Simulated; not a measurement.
# SiO2 (P4_2/mnm): V_Si, q = −3, part 2 of 2

Wanted: the geometry of V_Si at charge −3 in SiO2 (P4_2/mnm), and the states that it brings. We take a cell of 96 host atoms with 1 Si taken out.

Plane-wave PAW DFT, r2SCAN and PBEsol; relaxation and single points of a defect supercell at fixed charge in a uniform background.

So far: The structure; Relaxation, r2SCAN.

**2. Relaxation, r2SCAN (continued)**

Level of this step: plane-wave PAW DFT, r2SCAN; relaxation of all atoms of a defect supercell at fixed charge in a uniform background; PAW set soft_1.

Relaxation path:

| step | energy less that of the first step (eV) | largest force component (eV/Å) |
| --- | --- | --- |
| 1 | 0.0000 | 6.2560 |
| 2 | -3.8417 | 4.2471 |
| 3 | -6.2385 | 0.7245 |
| 4 | -6.3069 | 0.3103 |
| 5 | -6.3267 | 0.0445 |
| 6 | -6.3258 | 0.0834 |
| 7 | -6.3271 | 0.0396 |
| 8 | -6.3275 | 0.0078 |

Relaxation step 6 was tried and not accepted.

The atoms that moved most (Å, from the sites as typed, ahead of the random displacement, the mean shift of all atoms taken out):

| atom | dx | dy | dz | length |
| --- | --- | --- | --- | --- |
| O24 | -0.056 | 0.063 | -0.112 | 0.140 |
| O83 | -0.063 | 0.056 | 0.112 | 0.140 |
| O22 | 0.062 | -0.056 | -0.112 | 0.140 |
| O81 | 0.056 | -0.062 | 0.112 | 0.140 |
| Si14 | -0.001 | -0.001 | 0.130 | 0.130 |
| Si74 | 0.001 | 0.001 | -0.130 | 0.130 |
| O79 | -0.065 | -0.065 | -0.001 | 0.092 |
| O88 | 0.065 | 0.065 | 0.001 | 0.092 |

The largest force component ends at 0.0078 eV/Å, within the tolerance of 0.02 eV/Å. The energy fell by 6.33 eV, counted from the randomly displaced start.

The atoms nearest to the centre after the run:

```
atom  distance (Å)
 O81         1.895
 O83         1.896
 O79         1.900
 O22         1.902
 O24         1.903
 O88         1.908
Si74         2.534
Si14         2.542
```

**3. Single point on the relaxed structure**

Defect states can disperse in a cell of this size, so the energy is taken again at a 2×2×2 shifted mesh, on the relaxed structure. This run also reports how far each state near the gap is spread, and the spin density at the nuclei.

The sampling is now a 2×2×2 shifted mesh.

qm3_M1.point/input.yaml

```yaml
crystal:
  checkpoint: "../qm3_M1.relax.run"
  host: checkpoint
total_charge: -3
basis:
  ecutwfc: 500
  xc_grid: 2
hamiltonian:
  xc: r2scan
  pseudopotentials: { kind: paw, paw: { folder: soft_1 } }
kpoints:
  mp_grid: { grid: [2, 2, 2], shift: [0.5, 0.5, 0.5] }
magnetization:
  spin_polarized: true
  initial_magnetization: 1
  spin_locking: { lock_magnetization: hard }
scf:
  occupations: { method: fermi_dirac, width: 0.01 }
  max_iter: 80
output:
  forces: true
  eigenvalues: true
  charged_corrections:
    epsilon: [3.41, 3.41, 3.58]
    static_epsilon: [11.6, 11.6, 9.01]
    defect_position: [0.5, 0.5, 0.5]
  eigenstates: { localisation: true }
  populations: true
  efg: {}
checkpoint:
  read: "../qm3_M1.relax.run"
  write: "../qm3_M1.point.run"
  compress: false
  write_wavefunctions: false
  write_every: 100000
```

Started as:

```console
$ dft run input.yaml --threads 4 --pin off --max-ram 15073MiB --backend cpu --events-out ev --progress --plain --runs-dir out
```

Numbers of over 12 decimals in the logs are rounded to 6 here.

Output:

```text
[...]
crystal.checkpoint: the structure is that of <dir>, a `relax` run, at its step 8: its result, under r2scan at a charge of -3 e; 95 atoms read, 0 with a starting moment; crystal.structure_sha256 for this input is
[...]
Crystal: 95 atoms, lattice volume = 747.688 Å³
Basis set: ecut = 500 eV, 18959 PW (Γ), exchange–correlation on 150×150×180 points (8 copies of the dense FFT grid, shifted against one another)
Bands: 351, of which v1, the nominal top of the filled ones, is band 256 counted from 1 (255 counted from 0)
Symmetry: 1 space group operations
[...]
k-points: 4 of 8 (time reversal used)
[...]
Stability of the state it starts from, as read at its close in the collinear treatment: not read, because the mixer in use, unlike msr1, does not test its closes by its own steps (another_mixer); its run was given moments
Starting moments: Σ|m| = 1 μB on 95 of 95 sites; this step starts from the density that it was given
[...]
SCF iter   1: F=—  HF=-56266.029899 eV  |F-HF|=—  |Δ(HF+E_count)|=         —  Δρ=1.62e-3 (↑2.22e-4 ↓1.62e-3)  dr2=1.79e-2  dr2_τ=2.59e-4  dr2_m=4.59e-3  M=1.000 μB ∫|m|=1.140 μB  β_m=1.20  ethr=3.33e-6  ⟨swp⟩=14.0  Hψ=27253  notcnv=0  defer=59
[...]
spin=Collinear: Kerker preconditioning applied to the charge; magnetization (m = ρ↑ − ρ↓) channel mixes plain (no charge-response kernel on spin).
SCF iter   2: F=—  HF=-56266.031712 eV  |F-HF|=—  |Δ(HF+E_count)|=   1.81e-3  Δρ=1.24e-3 (↑6.00e-4 ↓1.24e-3)  dr2=1.68e-2  dr2_τ=6.46e-5  dr2_m=8.84e-4  M=1.000 μB ∫|m|=1.132 μB  β_m=1.20  ethr=3.33e-6  ⟨swp⟩=2.0  Hψ=4888  notcnv=0  defer=375  κ⁻¹=1.0e0(r=1)
[...]
SCF iter  15: F=-56266.032028 eV  HF=-56266.032028 eV  |F-HF|=9.31e-10  |Δ(HF+E_count)|=  6.84e-10  Δρ=5.24e-7 (↑3.77e-7 ↓5.24e-7)  dr2=3.94e-9  dr2_τ=9.06e-11  dr2_m=2.57e-10  M=1.000 μB ∫|m|=1.131 μB  ethr=2.91e-12  ⟨swp⟩=3.0  Hψ=5623  notcnv=0
SCF 1 converged in 15 iterations: F = -56266.032028 eV  dr2 = 3.94e-9
[...]
this state was not tested for a lower state beside it, because the mixer in use, unlike msr1, does not test its closes by its own steps (another_mixer; see scf.mixing.algorithm and scf.lower_state_search)
SCF converged after 15 iterations
Magnetization: 1.0000 μB (256.0000 up, 255.0000 down)
Absolute magnetization: 1.1309 μB (∫|ρ↑−ρ↓|, with the PAW one-centre terms)
[...]
Per-site moments (μB) at R_I (Å): [(-0.000137505, 0.722394), (-0.000129938, 0.725033), (-0.000191822, 0.717793), [... 92 left out ...]
Free energy (F): -56266.032028 eV
[...]
Internal energy: -56266.030350 eV  (E = F + TS)
E sigma→0 (E₀):  -56266.031189 eV
Entropy (-TS):   -0.001678 eV (-0.018 meV/atom)
Fermi energy:    9.826925 (↑ 13.208537, ↓ 9.819518) eV
[...]
--- Forces (eV/Å), atoms counted from 1 ---
  atom   1  Si     0.00232973     0.00104379     0.00002805
  atom   2  Si    -0.03666459    -0.03733925    -0.00412730
  [... 11 atoms left out ...]
  atom  14  Si     0.06482164     0.06619811    -0.10219471
  [... 7 atoms left out ...]
  atom  22  O     -0.08214157    -0.04716367     0.04258720
  [... 1 atom left out ...]
  atom  24  O     -0.04638647    -0.08682273     0.04262878
  [... 3 atoms left out ...]
  atom  28  Si    -0.01118887    -0.15047020     0.00290532
  [... 23 atoms left out ...]
  atom  52  Si    -0.15310096    -0.01159531     0.00091795
  [... 21 atoms left out ...]
  atom  74  Si    -0.06623995    -0.06445260     0.09463178
  [... 4 atoms left out ...]
  atom  79  O      0.07133906     0.07025274     0.00438907
  [... 1 atom left out ...]
  atom  81  O      0.04840317     0.08064038    -0.04106780
  [... 1 atom left out ...]
  atom  83  O      0.08747286     0.04490512    -0.03903205
  [... 4 atoms left out ...]
  atom  88  O     -0.06372534    -0.06401482    -0.00373564
  [... 7 atoms left out ...]
  max |Σ_I F_I| component: 1.97e-3 eV/Å
--- PAW observables at the nuclei: V_zz in 10²¹ V/m², potentials from the cell's mean, atoms counted from 1 ---
  [... 26 lines on atoms farther from the defect left out ...]
  atom  14  Si V_zz =    +3.754683   η = 0.8341   by run symmetry: allowed
            electrostatic potential = -1360.255250 V   contact ρ = 12843.418666 e/Å³   contact ρ_s (e/Å³): all electrons -0.084685, valence -0.082522
  [... 14 lines on atoms farther from the defect left out ...]
  atom  22  O  V_zz =    +9.514229   η = 0.3771   by run symmetry: allowed
[...]
atom  24  O  V_zz =    +9.514453   η = 0.3772   by run symmetry: allowed
[...]
atom  28  Si V_zz =    -1.706415   η = 0.2679   by run symmetry: allowed
[...]
atom  52  Si V_zz =    -1.710451   η = 0.2675   by run symmetry: allowed
[...]
atom  74  Si V_zz =    +3.751097   η = 0.8318   by run symmetry: allowed
[...]
atom  79  O  V_zz =    +7.472100   η = 0.0067   by run symmetry: allowed
[...]
atom  81  O  V_zz =    +9.505249   η = 0.3801   by run symmetry: allowed
[...]
atom  83  O  V_zz =    +9.503454   η = 0.3809   by run symmetry: allowed
[...]
atom  88  O  V_zz =    +7.454147   η = 0.0126   by run symmetry: allowed
[...]
F Makov-Payne    = n/a  (the rows are of the electrons' constant alone; dft place-levels tells what screens the charge)
[...]
--- Band table (eV; the first three rows and the last of 8) ---
[...]
[... further k-points left out ...]
--- Löwdin populations: 95 sites ---
  site symbol       q [e]    m [muB]
     0     Si      2.3706    -0.0004
     1     Si      2.3657    -0.0004
  [... 11 atoms left out ...]
    13     Si      2.3509    -0.0072
  [... 7 atoms left out ...]
    21      O      6.7504     0.1191
  [... 1 atom left out ...]
    23      O      6.7504     0.1191
  [... 3 atoms left out ...]
    27     Si      2.3533    -0.0040
  [... 23 atoms left out ...]
    51     Si      2.3533    -0.0040
  [... 21 atoms left out ...]
    73     Si      2.3509    -0.0073
  [... 4 atoms left out ...]
    78      O      6.7424     0.1001
  [... 1 atom left out ...]
    80      O      6.7500     0.1200
  [... 1 atom left out ...]
    82      O      6.7500     0.1202
  [... 4 atoms left out ...]
    87      O      6.7418     0.1013
  [... 7 atoms left out ...]
  spilling = 0.012194 (of n_electrons = 511.000000)
```

Wall time 6.2 min (4 threads of Arm Neoverse V2, shared host); peak memory 6.8 GiB; 23 min of CPU time.

Under r2SCAN at a 2×2×2 shifted mesh the largest force component on this structure is 0.16 eV/Å, so it isn't at rest in these settings.

From eigenstates.tsv, first k-point; energies on the run's zero. The participation number counts the atoms that a state is spread over, of 95; bands count from 0.

```csv
spin,band,energy (eV),occupation,participation,largest share on,share
down,249,9.286,1.00,12.1,O22,0.14
down,250,9.354,1.00,11.7,O79,0.16
down,251,9.562,1.00,11.6,O81,0.14
down,252,9.673,1.00,12.4,O83,0.13
down,253,9.717,1.00,10.7,O22,0.14
down,254,9.797,0.90,12.8,O81,0.13
down,255,10.028,0.00,19.9,O83,0.09
down,256,16.618,0.00,84.9,Si27,0.02
down,257,17.766,0.00,65.6,Si38,0.03
down,258,18.045,0.00,65.7,Si27,0.03
down,259,18.124,0.00,62.1,Si13,0.06
up,250,9.259,1.00,11.8,O88,0.16
up,251,9.305,1.00,17.3,O22,0.11
up,252,9.419,1.00,13.9,O22,0.12
up,253,9.529,1.00,12.4,O81,0.12
up,254,9.640,1.00,12.1,O81,0.14
up,255,9.809,1.00,28.3,O22,0.07
up,256,16.608,0.00,85.0,Si27,0.02
up,257,17.765,0.00,65.5,Si38,0.03
up,258,18.042,0.00,65.6,Si27,0.03
up,259,18.119,0.00,62.1,Si13,0.06
up,260,18.137,0.00,67.0,Si37,0.04
```

Valence electrons by atom (Löwdin), nearest atoms first, with the excess over far atoms of the same element, which can also hold differences between inequivalent host sites (the log counts sites from 0):

| atom | distance from the centre (Å) | electrons | excess |
| --- | --- | --- | --- |
| O81 | 1.90 | 6.750 | 0.003 |
| O83 | 1.90 | 6.750 | 0.003 |
| O79 | 1.90 | 6.742 | -0.005 |
| O22 | 1.90 | 6.750 | 0.003 |
| O24 | 1.90 | 6.750 | 0.003 |
| O88 | 1.91 | 6.742 | -0.005 |
| Si74 | 2.53 | 2.351 | -0.010 |
| Si14 | 2.54 | 2.351 | -0.010 |

The largest moments in the atoms' spheres: O83 0.09, O81 0.09, O22 0.09, O24 0.09, O88 0.08, O79 0.08 μB.

Contact couplings A = (2/3) μ0 ge μB gN μN ρs / (2S h), for each element's most abundant magnetic isotope:

```csv
atom,isotope,distance from the centre (Å),contact spin density (e/Å³),A (MHz)
Si74,29Si,2.53,-0.0853,11.2
Si14,29Si,2.54,-0.0847,11.2
O83,17O,1.90,0.120,-10.8
O81,17O,1.90,0.120,-10.8
O22,17O,1.90,0.119,-10.7
O24,17O,1.90,0.119,-10.7
O88,17O,1.91,0.0956,-8.6
O79,17O,1.90,0.0944,-8.5
Si52,29Si,3.17,-0.0512,6.7
Si28,29Si,3.17,-0.0512,6.7
```

**4. Single point, PBEsol**

PBEsol on the same structure is run to see how far the result rests on the functional, though not on the errors that semilocal functionals share; the sampling changes too, to one point at (¼, ¼, ¼), so differences hold both changes.

The sampling is now one point at (¼, ¼, ¼).

qm3_M1.pbesol/input.yaml

```yaml
crystal:
  checkpoint: "../qm3_M1.relax.run"
  host: checkpoint
total_charge: -3
basis:
  ecutwfc: 420
  xc_grid: 2
hamiltonian:
  xc: pbesol
  pseudopotentials: { kind: paw, paw: { folder: soft_1 }, xc_functional: pbe }
kpoints:
  mp_grid: { grid: [1, 1, 1], shift: [0.25, 0.25, 0.25] }
magnetization:
  spin_polarized: true
  initial_magnetization: 1
  spin_locking: { lock_magnetization: hard }
scf:
  occupations: { method: fermi_dirac, width: 0.01 }
  max_iter: 80
output:
  forces: true
  eigenvalues: true
  charged_corrections:
    epsilon: [3.41, 3.41, 3.58]
    static_epsilon: [11.6, 11.6, 9.01]
    defect_position: [0.5, 0.5, 0.5]
checkpoint:
  write: "../qm3_M1.pbesol.run"
  compress: false
  write_wavefunctions: false
  write_every: 100000
```

Output:

```text
[...]
Crystal: 95 atoms, lattice volume = 747.688 Å³
Basis set: ecut = 420 eV, 14657 PW (Γ), exchange–correlation on 144×144×160 points (8 copies of the dense FFT grid, shifted against one another)
Bands: 351, of which v1, the nominal top of the filled ones, is band 256 counted from 1 (255 counted from 0)
Symmetry: 1 space group operations
[...]
k-points: 1
[...]
Starting moments: Σ|m| = 1 μB on 95 of 95 sites
[...]
SCF iter   1: F=—  HF=-55244.474403 eV  |F-HF|=—  |Δ(HF+E_count)|=         —  Δρ=6.31e-2 (↑6.31e-2 ↓6.15e-2)  dr2=9.62e1  dr2_m=1.62e-2  M=1.000 μB ∫|m|=1.013 μB  β_m=0.30  ethr=3.10e-3  ⟨swp⟩=7.0  Hψ=3426  notcnv=0  defer=66
[...]
atom   1  Si     0.00241068     0.00112869     0.00035719
  atom   2  Si    -0.00112927    -0.00188137     0.00452763
  [... 11 atoms left out ...]
  atom  14  Si     0.00364100     0.00475928    -0.11153165
  [... 7 atoms left out ...]
  atom  22  O     -0.05832581     0.05734320     0.15040629
  [... 1 atom left out ...]
  atom  24  O      0.05816650    -0.06278321     0.15043740
  [... 3 atoms left out ...]
  atom  28  Si     0.01899686    -0.01984321     0.02996804
  [... 23 atoms left out ...]
  atom  52  Si    -0.02252687     0.01864619     0.02802806
  [... 21 atoms left out ...]
  atom  74  Si    -0.00472088    -0.00279580     0.10262824
  [... 4 atoms left out ...]
  atom  79  O      0.21497286     0.21404187     0.00762402
  [... 1 atom left out ...]
  atom  81  O     -0.05630542     0.05624930    -0.14822021
  [... 1 atom left out ...]
  atom  83  O      0.06274535    -0.05981912    -0.14615796
  [... 4 atoms left out ...]
  atom  88  O     -0.20669430    -0.20695170    -0.00719910
  [... 7 atoms left out ...]
  max |Σ_I F_I| component: 3.56e-6 eV/Å
[...]
--- Band table (eV) ---
[...]
[key lines of the parts left out:]
SCF converged after 15 iterations
Magnetization: 1.0000 μB (256.0000 up, 255.0000 down)
Free energy (F): -55219.572552 eV
Fermi energy:    10.235920 (↑ 13.045185, ↓ 10.218412) eV
```

Wall time 54 s (4 threads); peak memory 2.8 GiB; 3.5 min of CPU time.

Under PBEsol at one point at (¼, ¼, ¼) the largest force component on this structure is 0.21 eV/Å, so it isn't at rest in these settings. Filled and empty levels lie 0.15 eV apart, against 0.23 eV under r2SCAN at the same k-points.

The largest moments in the atoms' spheres: O83 0.07, O81 0.07, O24 0.07, O22 0.07, O88 0.06, O79 0.06 μB.

**5. Summary of results**

```json
{
 "charge": "−3",
 "total moment": "1.00 μB, locked in the input",
 "energy gained in the first finished relaxation of this state as set up": "6.33 eV, from the randomly displaced start",
 "largest displacement from the ideal sites (r2SCAN)": "0.14 Å",
 "atoms nearest to the centre (r2SCAN)": "O 1.90, O 1.90, O 1.90, O 1.90, O 1.90, O 1.91 Å",
 "states at the filling edge": "filled in part",
 "largest moment in an atom's sphere": "0.07 μB on O83; 3 others come within a tenth of that"
}
```

In words: At charge −3 the cell relaxes by 6.33 eV from its start (a figure that depends in part on that start) in its first finished relaxation; after the last one (r2SCAN) atoms stand up to 0.14 Å from the ideal sites. The energy fell by 6.327 eV from the randomly displaced start; against the sites as typed, O24 ends farthest off, by 0.14 Å, once the mean shift is taken out. Under r2SCAN at a 2×2×2 shifted mesh the largest force component on this structure is 0.16 eV/Å, so it isn't at rest in these settings. Under r2SCAN at a 2×2×2 shifted mesh, some levels at the filling edge are filled in part, under a smearing of 0.01 eV. Limits: r2SCAN makes the gap too small and tends to spread out bound carriers; force components of up to 0.16 eV/Å remain in a run at the final settings.

[Logs are printed without paths, hosts, clocks, repeated set-up lines and the standing remarks that a program may print on its own settings, such as how far it seeks lower states.]

[Hosts, paths, dates, database ids (printed as entryN), source tags and the programs' standing remarks are cut or masked in the printed files.]

[A defect's name tells the site on which it was built; relaxed atoms can leave that site.]

[For some hosts the program warned that the k-mesh of the response run may be too coarse for force constants and the static dielectric constant; such warnings are not shown here.]
